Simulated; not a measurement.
## C(111) with CH2F on 25 % of the top atoms and H on the rest: bands and core levels

What would XPS and angle-resolved spectra of C(111) with CH2F on 25 % of the top atoms and H on the rest look like?

Method: DFT, PBE, plane-wave PAW, scalar-relativistic; PAW set soft_1.

Report form: the programs' logs are mostly left out.

### 1. The starting structure

The cell holds 35 atoms: 1 F, 9 H and 25 C. Its edges and angles: a = 5.044 Å, b = 5.044 Å, c = 21.668 Å, α = 90.0°, β = 90.0°, γ = 60.0°. It derives from C. How the cell was made: terminated face; group: CH2F; share of top atoms: 0.25; rest: H; oxygen in back bonds: 0; lower face: H. Regions: ad, 7 atoms (1 C, 1 F and 5 H); L1, 4 atoms (4 C); L2, 4 atoms (4 C); L3, 4 atoms (4 C); mid, 4 atoms (4 C); rest, 12 atoms (8 C and 4 H). Vacuum lies along c.

### 2. Relaxation

The cut or typed positions aren't at rest, and spectra shift with geometry, so the relaxation comes first. 12 atoms are held to stand for the bulk. A dipole correction cancels the field between unlike faces.

The input, input.yaml:

```yaml
crystal:
  lattice:
    - [5.044499777, 0.0, 0.0]
    - [2.5222498885, 4.3686649563, 0.0]
    - [0.0, 0.0, 21.6679089229]
  atoms:
    - { symbol: F, position: [5.7994e-05, 0.254204333, 0.676941599] }
    - { symbol: H, position: [0.794347229, 4.5744e-05, 0.672933829] }
    - { symbol: H, position: [0.205607609, 0.79434781, 0.672933829] }
    - { symbol: C, position: [0.0, 0.0, 0.655977878] }
    - { symbol: H, position: [0.5, 0.0, 0.635209838] }
    - { symbol: H, position: [0.0, 0.5, 0.635209838] }
    - { symbol: H, position: [0.5, 0.5, 0.635209838] }
    - { symbol: C, position: [0.0, 0.0, 0.588135614] }
[... 23 atom lines left out ...]
    - { symbol: H, position: [0.0, 0.0, 0.323058401] }
    - { symbol: H, position: [0.5, 0.0, 0.323058401] }
    - { symbol: H, position: [0.0, 0.5, 0.323058401] }
    - { symbol: H, position: [0.5, 0.5, 0.323058401] }
kpoints:
  mp_grid: { grid: [6, 6, 1] }
scf:
  occupations: { method: fermi_dirac, width: 0.02 }
  n_extra_bands: 25
hamiltonian:
  xc: pbe
  pseudopotentials: { kind: paw, paw: { folder: soft_1 } }
output:
  forces: true
  write_potential: true
  volumetric_format: []
efield:
  axis: 3
  dipole_correction: true
relax:
  f_tol: 0.03
  max_steps: 70
  constraints: [{ sites: [23, 24, 25, 26, 27, 28, 29, 30, 31, 32, 33, 34] }]
```

On the command line:

```console
> dft run input.yaml --threads 8 --pin off --max-ram 22528MiB --backend cpu --events-out ev --progress --plain --runs-dir out
```

Run time: 54 s. Hardware: 8 threads of AMD EPYC 7B13 (Zen 3), shared host; peak memory 2 GiB.

Step by step:

```csv
step,energy less that of the first step (eV),largest force component (eV/Å)
1,0.0000,4.3102
2,-0.9601,1.5990
3,-1.1997,0.2835
4,-1.2190,0.1581
5,-1.2199,0.0774
6,-1.2200,0.0148
7,-1.2200,0.0145
```

The atoms that moved most (Å):

```csv
atom,dx,dy,dz,length
F1,-0.093,-0.172,0.442,0.484
H3,-0.106,-0.114,0.137,0.208
C4,-0.065,-0.097,0.146,0.188
H2,-0.062,-0.110,0.132,0.183
H5,-0.047,0.018,0.049,0.070
H7,0.017,-0.036,0.051,0.064
C8,0.003,0.002,0.050,0.050
H6,0.016,0.007,0.041,0.045
```

The relaxed structure:

```cif
data_structure
_symmetry_space_group_name_H-M 'P 1'
_symmetry_Int_Tables_number 1
_cell_length_a 5.0445
_cell_length_b 5.0445
_cell_length_c 21.6679
_cell_angle_alpha 90.000
_cell_angle_beta 90.000
_cell_angle_gamma 60.000
_cell_volume 477.51
loop_
_atom_site_label
_atom_site_type_symbol
_atom_site_fract_x
_atom_site_fract_y
_atom_site_fract_z
_atom_site_occupancy
F1 F 0.00128 0.21473 0.69734 1
H2 H 0.79474 0.97476 0.67903 1
H3 H 0.19762 0.76826 0.67927 1
C4 C 0.99820 0.97770 0.66273 1
H5 H 0.48860 0.00406 0.63745 1
H6 H 0.00232 0.50152 0.63711 1
H7 H 0.50744 0.49181 0.63755 1
C8 C 0.00050 0.00039 0.59044 1
C9 C 0.49777 0.00073 0.58671 1
C10 C 0.00029 0.50198 0.58671 1
C11 C 0.50169 0.49828 0.58682 1
C12 C 0.83457 0.33288 0.56519 1
C13 C 0.33316 0.33370 0.56398 1
C14 C 0.83234 0.83479 0.56491 1
C15 C 0.33297 0.83272 0.56498 1
C16 C 0.83453 0.33165 0.49335 1
C17 C 0.33340 0.33343 0.49281 1
C18 C 0.83342 0.83477 0.49326 1
C19 C 0.33201 0.83349 0.49328 1
C20 C 0.16682 0.16636 0.46933 1
C21 C 0.66682 0.16682 0.46928 1
C22 C 0.16636 0.66692 0.46930 1
C23 C 0.66671 0.66655 0.46978 1
C24 C 0.16667 0.16667 0.39805 1
C25 C 0.66667 0.16667 0.39805 1
C26 C 0.16667 0.66667 0.39805 1
C27 C 0.66667 0.66667 0.39805 1
C28 C 0.00000 0.00000 0.37429 1
C29 C 0.50000 0.00000 0.37429 1
C30 C 0.00000 0.50000 0.37429 1
C31 C 0.50000 0.50000 0.37429 1
H32 H 0.00000 0.00000 0.32306 1
H33 H 0.50000 0.00000 0.32306 1
H34 H 0.00000 0.50000 0.32306 1
H35 H 0.50000 0.50000 0.32306 1
```

Numbers from this step:

```
free energy                                                         : -7222.9221 eV
Fermi energy                                                        : 2.903 eV
symmetry operations                                                 : 1
gap on the k-mesh                                                   : 2.910 eV
ionisation potential, upper face                                    : 4.575 eV
upper vacuum level less the lowest empty level (Kohn–Sham affinity) : 1.665 eV
ionisation potential, lower face                                    : 3.714 eV
```

The relaxation ends 35 meV an atom lower, with a largest force component of 0.015 eV/Å on the free atoms.

### 3. Layer-resolved bands, DOS and potential

The main run: bands along the zone's path, each state's share in the top and middle regions, the DOS and the planar potential. The cell holds 4 small cells, so the bands are unfolded.

The input, input.yaml:

```yaml
crystal:
  lattice:
    - [5.044499777, 0.0, 0.0]
    - [2.5222498885, 4.3686649563, 0.0]
    - [0.0, 0.0, 21.6679089229]
  atoms:
    - { symbol: F, position: [0.0012840251, 0.2147279597, 0.6973406403] }
    - { symbol: H, position: [0.7947353001, -0.0252369724, 0.679029847] }
    - { symbol: H, position: [0.1976192407, 0.7682622043, 0.6792700956] }
    - { symbol: C, position: [-0.0017977412, -0.0223026478, 0.662729323] }
    - { symbol: H, position: [0.4885975811, 0.0040644007, 0.6374496833] }
    - { symbol: H, position: [0.0023169463, 0.5015196378, 0.6371146424] }
    - { symbol: H, position: [0.5074428893, 0.4918085638, 0.6375522562] }
    - { symbol: C, position: [0.0004959251, 0.000388231, 0.5904433362] }
[... 23 atom lines left out ...]
    - { symbol: H, position: [0.0, 0.0, 0.323058401] }
    - { symbol: H, position: [0.5, 0.0, 0.323058401] }
    - { symbol: H, position: [0.0, 0.5, 0.323058401] }
    - { symbol: H, position: [0.5, 0.5, 0.323058401] }
kpoints:
  mp_grid: { grid: [6, 6, 1] }
scf:
  occupations: { method: fermi_dirac, width: 0.02 }
  n_extra_bands: 25
hamiltonian:
  xc: pbe
  pseudopotentials: { kind: paw, paw: { folder: soft_1 } }
output:
  forces: true
  write_potential: true
  volumetric_format: []
  dos:
    projected:
      site_lists:
        adsorbate: [3, 0, 1, 2, 4, 5, 6]
        layer_1: [7, 8, 9, 10]
        layer_2: [11, 12, 13, 14]
        layer_3: [15, 16, 17, 18]
        middle: [19, 20, 21, 22]
        other_layers: [23, 24, 25, 26, 27, 28, 29, 30, 31, 32, 33, 34]
    de: 0.05
    e_range: [-30, 12]
    method: { smearing: { sigma: 0.12, scheme: gaussian } }
  eigenstates:
    kpoints:
      - [0.33333333, -0.33333333, 0.0]
      - [0.25, -0.375, 0.0]
      - [0.16666667, -0.41666667, 0.0]
      - [0.08333333, -0.45833333, 0.0]
      - [0.0, 0.5, 0.0]
      - [-0.08333333, 0.45833333, 0.0]
      # [... 29 more points ...]
      - [0.25, 0.5, 0.0]
      - [0.29166667, -0.41666667, 0.0]
    e_range: [-8.0, 6.0]
    unfold:
      supercell_matrix: [[2, 0, 0], [0, 2, 0], [0, 0, 1]]
      layers:
        axis: 3
        edges: [0.138454, 0.426072, 0.426172, 0.573901, 0.574001, 0.881942]
efield:
  axis: 3
  dipole_correction: true
```

Run time: 48 s. Hardware: 8 threads; peak memory 2.8 GiB; 6.2 min of CPU time.

This step gave:

* Fermi energy: 2.895 eV
* gap on the k-mesh: 2.911 eV
* zero of energy: valence-band maximum
* share of occupied states in no projected shell: 0.0039 of the occupied states in the window
* upper vacuum level less the lowest empty level (Kohn–Sham affinity): 1.664 eV
* ionisation potential, lower face: 3.713 eV

A(k,E), total over k along the path and E. Zero: valence-band maximum.

Ten even steps from '0' (0.01 eV⁻¹) to '9' (4.09 eV⁻¹), each cell a mean:
```
433312666568996323543333311234
001220033334444444212432432100
000022123221112334443235311110
000002412323333331133210000000
000000131023333113410000000000
000000014320001232000000000000
000000000244444310000000000000
000000000001110000000000000000
000000000000000000000000000000
000000000000000000000000000000
000000000000000000000000000000
000000000002640000000000000000
000000000144135300000000000000
000000013367996441000000000000
000000222554435535410000000000
000012024546455332254100000000
000220043241002542213666410000
113212545520002356353111243211
132225444411111333422444323431
864234433100000123245321321248
322343233111111132322445343243
122322331001110013221122346621
```
Columns: k along the path (Å⁻¹) from 0 to 3.93; rows upwards: E (eV) from -6.24 to 7.16.

A(k,E), top over k along the path and E. Zero: valence-band maximum.

Ten even steps from '_' (0.00 eV⁻¹) to '@' (1.05 eV⁻¹), each cell a mean:
```
==--::--::--++##++==**%%%%%%**--::==**++====++++==....::--==
__..::::::..__::++======++++====++==....::--------==--::..__
::::....::----::--++==::::::--++++==++++==::--==--::------::
......::::--++==::::--++++++++::::::==--::::::..............
............::++==..__......____==**--..________________....
________________--##**::....++##==______....______......____
____________________::##%%##==______________......__________
____________________________________________________________
____________________________________________________________
____________________________________________________________
____________________________________________________________
______________________..--::________________________________
____________________::::....::..____________________________
______________..::::++##@@@@++--::..________________________
____________::..::==++--::::==++------______________________
________..::__..--==----::--------::::==::__________________
______::..____----::--..__....==--::--..::======--::..______
----==----==******++::......::--++**++**==::::::--======----
::--::----==========------------==::--::--++++++==----==--::
****==::--====----....______....::==::--==--::::--::..::==**
--::----==--::----::::........::::----::::----==--++==::----
----::----::==--........::........::::::::::::::----****==--
```
Columns: k along the path (Å⁻¹) from 0 to 3.93; rows upwards: E (eV) from -6.24 to 7.16.

A(k,E), middle over k along the path and E. Zero: valence-band maximum.

Values in eV⁻¹, 12 rows by 16 columns, each cell a mean:
```
0.27 0.28 0.14 0.34 0.61 0.76 1.10 0.92 0.39 0.26 0.29 0.49 0.37 0.45 0.26 0.28
0.05 0.04 0.06 0.05 0.06 0.08 0.10 0.09 0.15 0.36 0.44 0.50 0.74 0.27 0.09 0.06
0.02 0.02 0.02 0.04 0.04 0.03 0.03 0.03 0.03 0.08 0.09 0.04 0.02 0.01 0.01 0.02
0.00 0.00 0.00 0.00 0.02 0.05 0.06 0.06 0.04 0.01 0.01 0.02 0.01 0.01 0.01 0.00
0.00 0.00 0.00 0.00 0.01 0.01 0.02 0.01 0.01 0.01 0.00 0.00 0.00 0.00 0.00 0.00
0.00 0.00 0.00 0.00 0.01 0.02 0.04 0.03 0.01 0.01 0.01 0.00 0.00 0.00 0.00 0.00
0.00 0.00 0.00 0.01 0.03 0.41 0.83 0.73 0.17 0.02 0.01 0.01 0.01 0.00 0.00 0.00
0.00 0.01 0.02 0.25 0.51 0.96 0.91 0.91 0.85 0.55 0.05 0.02 0.01 0.01 0.01 0.00
0.01 0.03 0.38 0.24 0.68 0.93 1.11 1.10 0.78 0.47 0.79 0.62 0.30 0.08 0.02 0.01
0.09 0.39 0.19 0.69 0.79 0.69 0.15 0.29 0.80 0.77 0.37 0.41 0.62 0.75 0.39 0.08
0.99 0.52 0.66 0.73 0.77 0.19 0.10 0.11 0.50 0.63 0.76 0.57 0.38 0.31 0.44 0.93
0.33 0.43 0.57 0.47 0.45 0.11 0.12 0.11 0.19 0.45 0.37 0.58 0.77 0.72 0.76 0.42
```
Columns: k along the path (Å⁻¹) from 0 to 3.93; rows upwards: E (eV) from -6.24 to 7.16.

A(k,E), bottom over k along the path and E. Zero: valence-band maximum.

Ten even steps from '_' (0.00 eV⁻¹) to '@' (1.64 eV⁻¹), each cell a mean:
```
========__..----==----++++++--::..::====--====--::....--====
______--==____....::::::::::::::::::..__--++--::----::..____
________--==____......________....::::----..::--::__________
__________==**____................__..++--..________________
____________::++____..........____::**..____________________
______________::##::____________++++________________________
__________________++##++--==****::__________________________
______________________::--::..______________________________
____________________________________________________________
____________________________________________________________
____________________________________________________________
______________________::++==________________________________
____________________--==..::==::____________________________
________________::--++##@@@@++----..________________________
____________....::++++--::::++++::----______________________
________..::__..--==--::..::------::::==--__________________
______....____==--::::______..----::::..::======--..________
____....__..==--==--..______..::--==--==--..__..::--::..____
..::....::==--====::............--::::..::======--..::--::__
##++--..::----::::..__________....--::::--::::::--::..::==##
--::::--==::..::::______________....::....::----::==--::==--
..::..--::..--::__________________::::::........::--++++....
```
Columns: k along the path (Å⁻¹) from 0 to 3.93; rows upwards: E (eV) from -6.24 to 7.16.

Peaks of A(k,E) at the labelled points: for each region the eleven nearest the zero at most, each over 6 % of that point's highest, less those above the energy where the solved bands run out; weight and spread sum the levels within three half widths or 0.3 eV, so near peaks share levels. Peaks of the spectral function, the first 40 of 116 rows:

```csv
point,weight on,E (eV),A (1/eV),weight near the peak,rms spread of levels (eV)
K,total,-5.94,0.917,0.665,0.114
K,total,-5.68,2.171,0.665,0.114
K,total,-5.22,2.504,1.099,0.125
K,total,-4.92,6.8,1.956,0.041
K,total,-4.6,4.035,1.552,0.154
K,total,-3.92,0.41,0.102,0.129
K,total,-3.6,0.563,0.292,0.127
K,total,-3.42,0.791,0.259,0.088
K,total,4.6,0.697,0.172,0.038
K,total,5.08,0.551,0.129,0.045
K,total,5.56,0.995,0.244,0
K,top,-5.22,0.597,0.261,0.125
K,top,-4.94,1.051,0.421,0.139
K,top,-4.6,1.028,0.432,0.173
K,top,-4.38,0.535,0.335,0.132
K,top,-3.92,0.26,0.082,0.133
K,top,-3.6,0.462,0.262,0.126
K,top,-3.42,0.681,0.233,0.088
K,top,-1.82,0.083,0.028,0.06
K,top,4.6,0.615,0.154,0.037
K,top,5.08,0.452,0.108,0.045
K,top,5.54,0.763,0.189,0
K,middle,-5.94,0.258,0.167,0.119
K,middle,-5.68,0.549,0.167,0.119
K,middle,-4.92,3.829,1.154,0.042
K,middle,-4.62,1.276,1.023,0.138
K,middle,6.88,0.397,0.284,0.159
K,bottom,-5.94,0.212,0.179,0.103
K,bottom,-5.68,0.652,0.179,0.103
K,bottom,-5.22,1.35,0.393,0.109
K,bottom,-4.9,1.923,0.897,0.155
K,bottom,-4.6,1.741,0.507,0.109
Γ,total,-5.18,1.072,0.362,0.08
Γ,total,-3.94,2.404,0.684,0.052
Γ,total,-1.98,7.999,1.995,0.004
Γ,total,-1.06,9.028,2.909,0.059
Γ,total,0,7.995,1.996,0.003
Γ,total,2.92,4,0.99,0
Γ,total,3.38,3.078,0.734,0
Γ,total,4.42,3.979,0.974,0
```

The DOS has structure finer than the step of the table below, so its rows give means over 1 eV, whole bins alone (the curve runs from -27.5 to 7.94 eV). Peaks (eV: height): total -6.1: 15.3, -4.8: 13.9, -4.5: 14.2, 7.5: 16.6; C 2p -6.1: 12.7, -4.8: 12.2, -4.5: 11.0, -2.9: 10.1; C 2s -17.0: 3.25, -16.0: 3.59, -14.7: 4.76, -10.0: 3.27; H 1s -5.2: 1.31, -4.5: 1.72, 4.9: 1.42, 5.8: 1.61; F 2p -8.1: 1.44, -7.3: 1.34, -5.5: 1.04, -3.8: 2.64.

DOS against E, zero at the valence-band maximum; means over each step; values in states/eV/cell:

```csv
E (eV),total,C 2p,C 2s,H 1s,F 2p,F 2s
-26,1.56,0.132,0.100,0.0275,0.0259,1.27
-25,0.444,0.0377,0.0286,0.00783,0.00738,0.361
-24,0,0,0,0,0,0
-23,0,0,0,0,0,0
-22,0,0,0,0,0,0
-21,0.0403,0.00423,0.0344,0.00135,3.3e-6,2.7e-5
-20,1.04,0.204,0.799,0.0271,8.8e-5,6.2e-4
-19,1.71,0.505,1.14,0.0527,3.5e-4,0.00182
-18,2.54,0.873,1.57,0.0781,9.1e-4,0.00317
-17,3.00,1.11,1.77,0.0891,0.00216,0.00479
-16,4.53,1.71,2.63,0.151,0.00618,0.00922
-15,4.25,1.61,2.45,0.145,0.0119,0.0101
-14,3.67,1.39,2.02,0.185,0.0365,0.0234
-13,4.00,1.56,1.90,0.332,0.117,0.0591
-12,4.21,2.42,1.46,0.238,0.0455,0.0187
-11,6.12,3.83,1.78,0.347,0.0937,0.0184
-10,4.78,2.96,1.44,0.262,0.0788,0.0121
-9,3.94,2.57,0.817,0.321,0.193,0.00938
-8,9.57,6.49,1.06,0.862,1.04,0.0412
-7,8.65,6.33,0.778,0.712,0.780,0.00843
-6,10.7,8.64,0.674,0.658,0.712,0.00191
-5,11.0,8.89,0.539,0.958,0.584,0.00216
-4,12.3,9.34,0.413,1.12,1.34,0.00178
-3,9.00,8.02,0.184,0.483,0.285,5.8e-4
-2,5.50,5.02,0.0980,0.309,0.0533,6.6e-4
-1,2.99,2.69,0.0574,0.196,0.0352,6.5e-4
0,0.450,0.446,4.0e-4,5.7e-4,1.9e-4,1.5e-5
1,0,0,0,0,0,0
2,0,0,0,0,0,0
3,0.934,0.141,0.0443,0.201,0.00355,0.00327
4,2.93,0.660,0.209,0.617,0.0598,0.0341
5,5.31,1.20,0.689,0.816,0.121,0.0329
6,9.38,2.84,1.51,0.992,0.0866,0.0192
7,12.5,4.93,1.68,0.854,0.0455,0.00875
```

(Part 1 of 2 ends here.)

[Logs are printed without paths, hosts, clocks, repeated set-up lines and the standing remarks that a program may print on its own settings, such as how far it seeks lower states.]

[Hosts, paths, dates, database ids (printed as entryN), source tags and the programs' standing remarks are cut or masked in the printed files.]

[Maps of the electrostatic potential energy from the program leave out the sawtooth potential of an applied field or a dipole correction, so their vacuum need not be flat; work functions include it.]
